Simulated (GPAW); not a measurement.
## A GW run on Te2Mo (2H monolayer) in GPAW, with inputs changed

A base run on Te2Mo (2H monolayer), then changed inputs.

Program: GPAW 26.7.0. Level of theory: LDA and many-body steps on it, plane waves. Results are calculated unless marked as measured.

## Step 1: Starting point

The cell holds 3 atoms: 1 Mo and 2 Te. Cell: a = 3.455 Å, b = 3.455 Å, c = 14.900 Å, α = 90.0°, β = 90.0°, γ = 120.0°. Vacuum lies along c.

As a file:

```xyz
3
Lattice="3.4554 0.0000 0.0000 -1.7277 2.9924 0.0000 0.0000 0.0000 14.9000" Properties=species:S:1:pos:R:3
Mo    0.0000    1.9950    7.4500
Te    1.7277    0.9975    9.2417
Te    1.7277    0.9975    5.6583
```

The structure was relaxed with LDA. The runs that relaxed it are not among those shown. Spin-orbit coupling is left out unless a step names it.

## Step 2: Base

This step: GPAW 26.7.0; G0W0 on LDA, plane waves, PAW.

G0W0 replaces the xc potential by the self-energy, built once from these orbitals. Only a window of levels is corrected, while the sums run over the empty bands that the input names.

run.py

```python
import json
import numpy as np
from gpaw.mpi import world
from gpaw.response.g0w0 import G0W0

gw = G0W0('full.gpw',
    filename='gw',
    kpts=[0, 6],
    bands=(11, 15),
    ecut=24,
    nbands=41,
    truncation='2D',
    integrate_gamma='sphere',
    q0_correction=True,
    frequencies={'type': 'nonlinear', 'domega0': 0.15, 'omega2': 15.0},
    eta=0.1,
    nblocksmax=True)
gw.calculate()
res = {mode: {k: v for k, v in r.items() if k != 'sigma_eskwn'}
       for mode, r in gw.all_results.items()}

if world.rank == 0:
    with open('result.json', 'w') as f:
        json.dump(res, f, default=lambda x: x.tolist())
```

Command:

```
> mpirun -n 4 gpaw python run.py
```

Numbers of over 12 decimals in the logs are rounded to 6 here.

Output:

```text
Using integrator: PointIntegrator
NonLinearFrequencyDescriptor(from 0.000 to 79.704 eV, 167 points)
Nonperiodic BCs:  [False False  True]
Using integrator: PointIntegrator
NonLinearFrequencyDescriptor(from 0.000 to 79.704 eV, 167 points)
Nonperiodic BCs:  [False False  True]
Applying analytical 2D correction to W:
    Evaluating Gamma point contribution to W on a 19x19x1 grid
  ___  _ _ _
 |   || | | |
 | | || | | |
 |__ ||_____|
 |___|

BZ k-points: Symmetries present (total): 12

  [... matrices ...]
81 k-points: 9 x 9 x 1 Monkhorst-Pack grid
12 k-points in the irreducible part of the Brillouin zone
       k-points in crystal coordinates                weights
   0:     0.00000000    0.00000000    0.00000000          1/81
   1:     0.11111111    0.00000000    0.00000000          6/81
   2:     0.22222222   -0.11111111    0.00000000          6/81
   3:     0.22222222    0.00000000    0.00000000          6/81
   4:     0.33333333   -0.11111111    0.00000000         12/81
   5:     0.33333333    0.00000000    0.00000000          6/81
   6:     0.33333333    0.33333333    0.00000000          2/81
   7:     0.44444444   -0.22222222    0.00000000          6/81
   8:     0.44444444   -0.11111111    0.00000000         12/81
   9:     0.44444444    0.00000000    0.00000000          6/81
          ...
  11:     0.44444444    0.44444444    0.00000000          6/81

Distributing spins, k-points and bands (1 x 2 x 4) over 1 process
Number of blocks: 4

Quasi particle states:
k-points (IBZ indices): [0, 6]
Band range: (11, 15)
  [... matrices ...]
Computational parameters:
Plane wave cut-off: 24 eV
Number of bands: 41
Coulomb cutoff: 2D
Broadening: 0.1 eV

fxc modes: GW
Kernel: RPA
Using full-frequency real axis integration
Summing all q:

Calculating screened Coulomb potential
2D Coulomb truncation
NonLinearFrequencyDescriptor(from 0.000 to 79.704 eV, 167 points)
Removing empty qpoint cache files...

Calculating chi0 body with:
    Ground state adapter containing:
    Number of spins: 1
    Number of kpoints: 81
    Number of irreducible kpoints: 12
    Number of completely occupied states: 13
    Number of partially occupied states: 13
    Occupied states memory: 4.820251 M / cpu

    Linear response parametrization:
    q_c: [0.0, 0.0, 0.0]
    Number of frequency points: 167
    Planewave cutoff: 24.0
    Number of bands: 41
    Number of planewaves: 53
    Broadening (eta): 0.1
    comm.size: 4
    kncomm.size: 1
    blockcomm.size: 4

    Memory estimate of potentially large arrays:
        chi0_wGG: 1.789486 M / cpu
Integrating chi0 body.

Symmetries of q_c:
    Direct symmetries (Uq -> q): 12
    Indirect symmetries (TUq -> q): 12
In total 24 allowed symmetries.

  [... matrices ...]
12 groups of equivalent kpoints. 85.185185% reduction.

Integral kind: spectral function
Integrating chi0 head and wings.

Symmetries of q_c:
    Direct symmetries (Uq -> q): 12
    Indirect symmetries (TUq -> q): 12
In total 24 allowed symmetries.

  [... matrices ...]
12 groups of equivalent kpoints. 85.185185% reduction.

Integral kind: spectral function wings

Calculating chi0 body with:
    Ground state adapter containing:
    Number of spins: 1
    Number of kpoints: 81
    Number of irreducible kpoints: 12
    Number of completely occupied states: 13
    Number of partially occupied states: 13
[... the further q-points ...]

Results:
f:      Occupation numbers
eps:     KS-eigenvalues [eV]
vxc:     KS vxc [eV]
exx:     Exact exchange [eV]
sigma:   Self-energies [eV]
dsigma:  Self-energy derivatives
Z:       Renormalization factors
qp:      QP-energies [eV]

k-point 0 (0): (0.000, 0.000, 0.000)                GW
band       f     eps     vxc     exx   sigma  dsigma       Z      qp
                                                                   GW
  11   1.000   0.261 -19.321 -19.889   2.082  -0.373   0.728   1.363
  12   1.000   0.473 -17.103 -17.767   1.848  -0.390   0.720   1.325
  13   0.000   4.481 -17.312 -12.631  -2.261  -0.392   0.718   6.218
  14   0.000   4.481 -17.312 -12.631  -2.262  -0.392   0.718   6.218

k-point 1 (6): (0.333, 0.333, 0.000)                GW
band       f     eps     vxc     exx   sigma  dsigma       Z      qp
                                                                   GW
  11   1.000  -0.674 -16.607 -18.478   2.779  -0.415   0.707  -0.033
  12   1.000   1.074 -18.261 -18.166   1.386  -0.383   0.723   2.145
  13   0.000   2.323 -20.031 -15.422  -2.051  -0.394   0.717   4.158
  14   0.000   2.961 -17.410 -12.853  -2.285  -0.371   0.730   4.619
```

Wall time 62 s (4 MPI ranks of Arm Neoverse V1, shared host); peak memory 1.9 GiB.

Numbers from this step:

| Property | Result |
| --- | --- |
| G0W0 gap on the points computed | 2.013 eV |
| least direct G0W0 gap on the computed points | 2.013 eV |
| Z at the valence top | 0.7231 |
| Z at the conduction bottom | 0.7173 |
| starting gap on the mesh | 1.249 eV |
| k of the valence top | 0.3333, 0.3333, 0 |
| k of the conduction bottom | 0.3333, 0.3333, 0 |

The gap on the mesh goes from 1.25 eV to 2.01 eV, a correction of +0.76 eV.

## Step 3: Unknown kernel

This step: G0W0 with a vertex from the B3LYP kernel on LDA, plane waves, PAW.

run.py, as its differences from that of step 2:

```diff
@@ -9,4 +9,4 @@
     bands=(11, 15),
-    ecut=24,
-    nbands=41,
+    ecut=32,
+    nbands=63,
     truncation='2D',
@@ -16,3 +16,4 @@
     eta=0.1,
-    nblocksmax=True)
+    nblocksmax=True,
+    xc='B3LYP')
 gw.calculate()
```

Command:

```
> mpirun -n 4 gpaw python run.py
```

Output:

```text
Using integrator: PointIntegrator
NonLinearFrequencyDescriptor(from 0.000 to 87.934 eV, 172 points)
Nonperiodic BCs:  [False False  True]
Using integrator: PointIntegrator
NonLinearFrequencyDescriptor(from 0.000 to 87.934 eV, 172 points)
Nonperiodic BCs:  [False False  True]

--- the script ended with ---
AttributeError: 'XCFlags' object has no attribute 'xc'
```

Wall time 13 s (4 MPI ranks); peak memory 0.74 GiB.

The run stopped with an error after 13 s.

The program's words: AttributeError: 'XCFlags' object has no attribute 'xc'

The fault put into this input: unknown kernel.

## Step 4: The runs together

Times are wall times on 4 MPI ranks of Arm Neoverse V1, shared host, good to a factor of about two.

```csv
run,mesh,bands,screening cutoff (eV),DFT gap (eV),gap on the mesh (eV),direct (eV),time
base,9×9×1,41,24,1.249,2.013,2.013,62 s
```

## Step 5: Summary of results

| Property | Result |
| --- | --- |
| base | 2.013 eV |
| known limits | not at the basis limit; no spin-orbit coupling |

What this shows: Bands and cutoff are finite, so the gap is not at the basis limit. The miss can reach some tenths of an eV and take either sign; the mesh is an error of its own. These stock PAW sets were not made for GW; the filled d or f shell of Te lies in the frozen core, which bears on start and correction. In the G0W0 run levels were corrected at 2 k points alone, so a gap called «on the mesh» is the least over those, and an edge elsewhere would be missed. Mesh or cutoff lie under what a gap needs, so these runs test behaviour and cost; their gaps are not to be quoted. The many-body steps are scalar-relativistic: spin-orbit coupling is not in them.

[Paths, hosts, dates, memory and timing lines, banners, echoed tables and standing remarks are left out of the program output.]

[Logs are printed without paths, hosts, clocks, repeated set-up lines and the standing remarks that a program may print on its own settings, such as how far it seeks lower states.]

[Runs of the session that timed out or met a known fault of the program may be left out.]

[Hosts, paths, dates, database ids (printed as entryN), source tags and the programs' standing remarks are cut or masked in the printed files.]
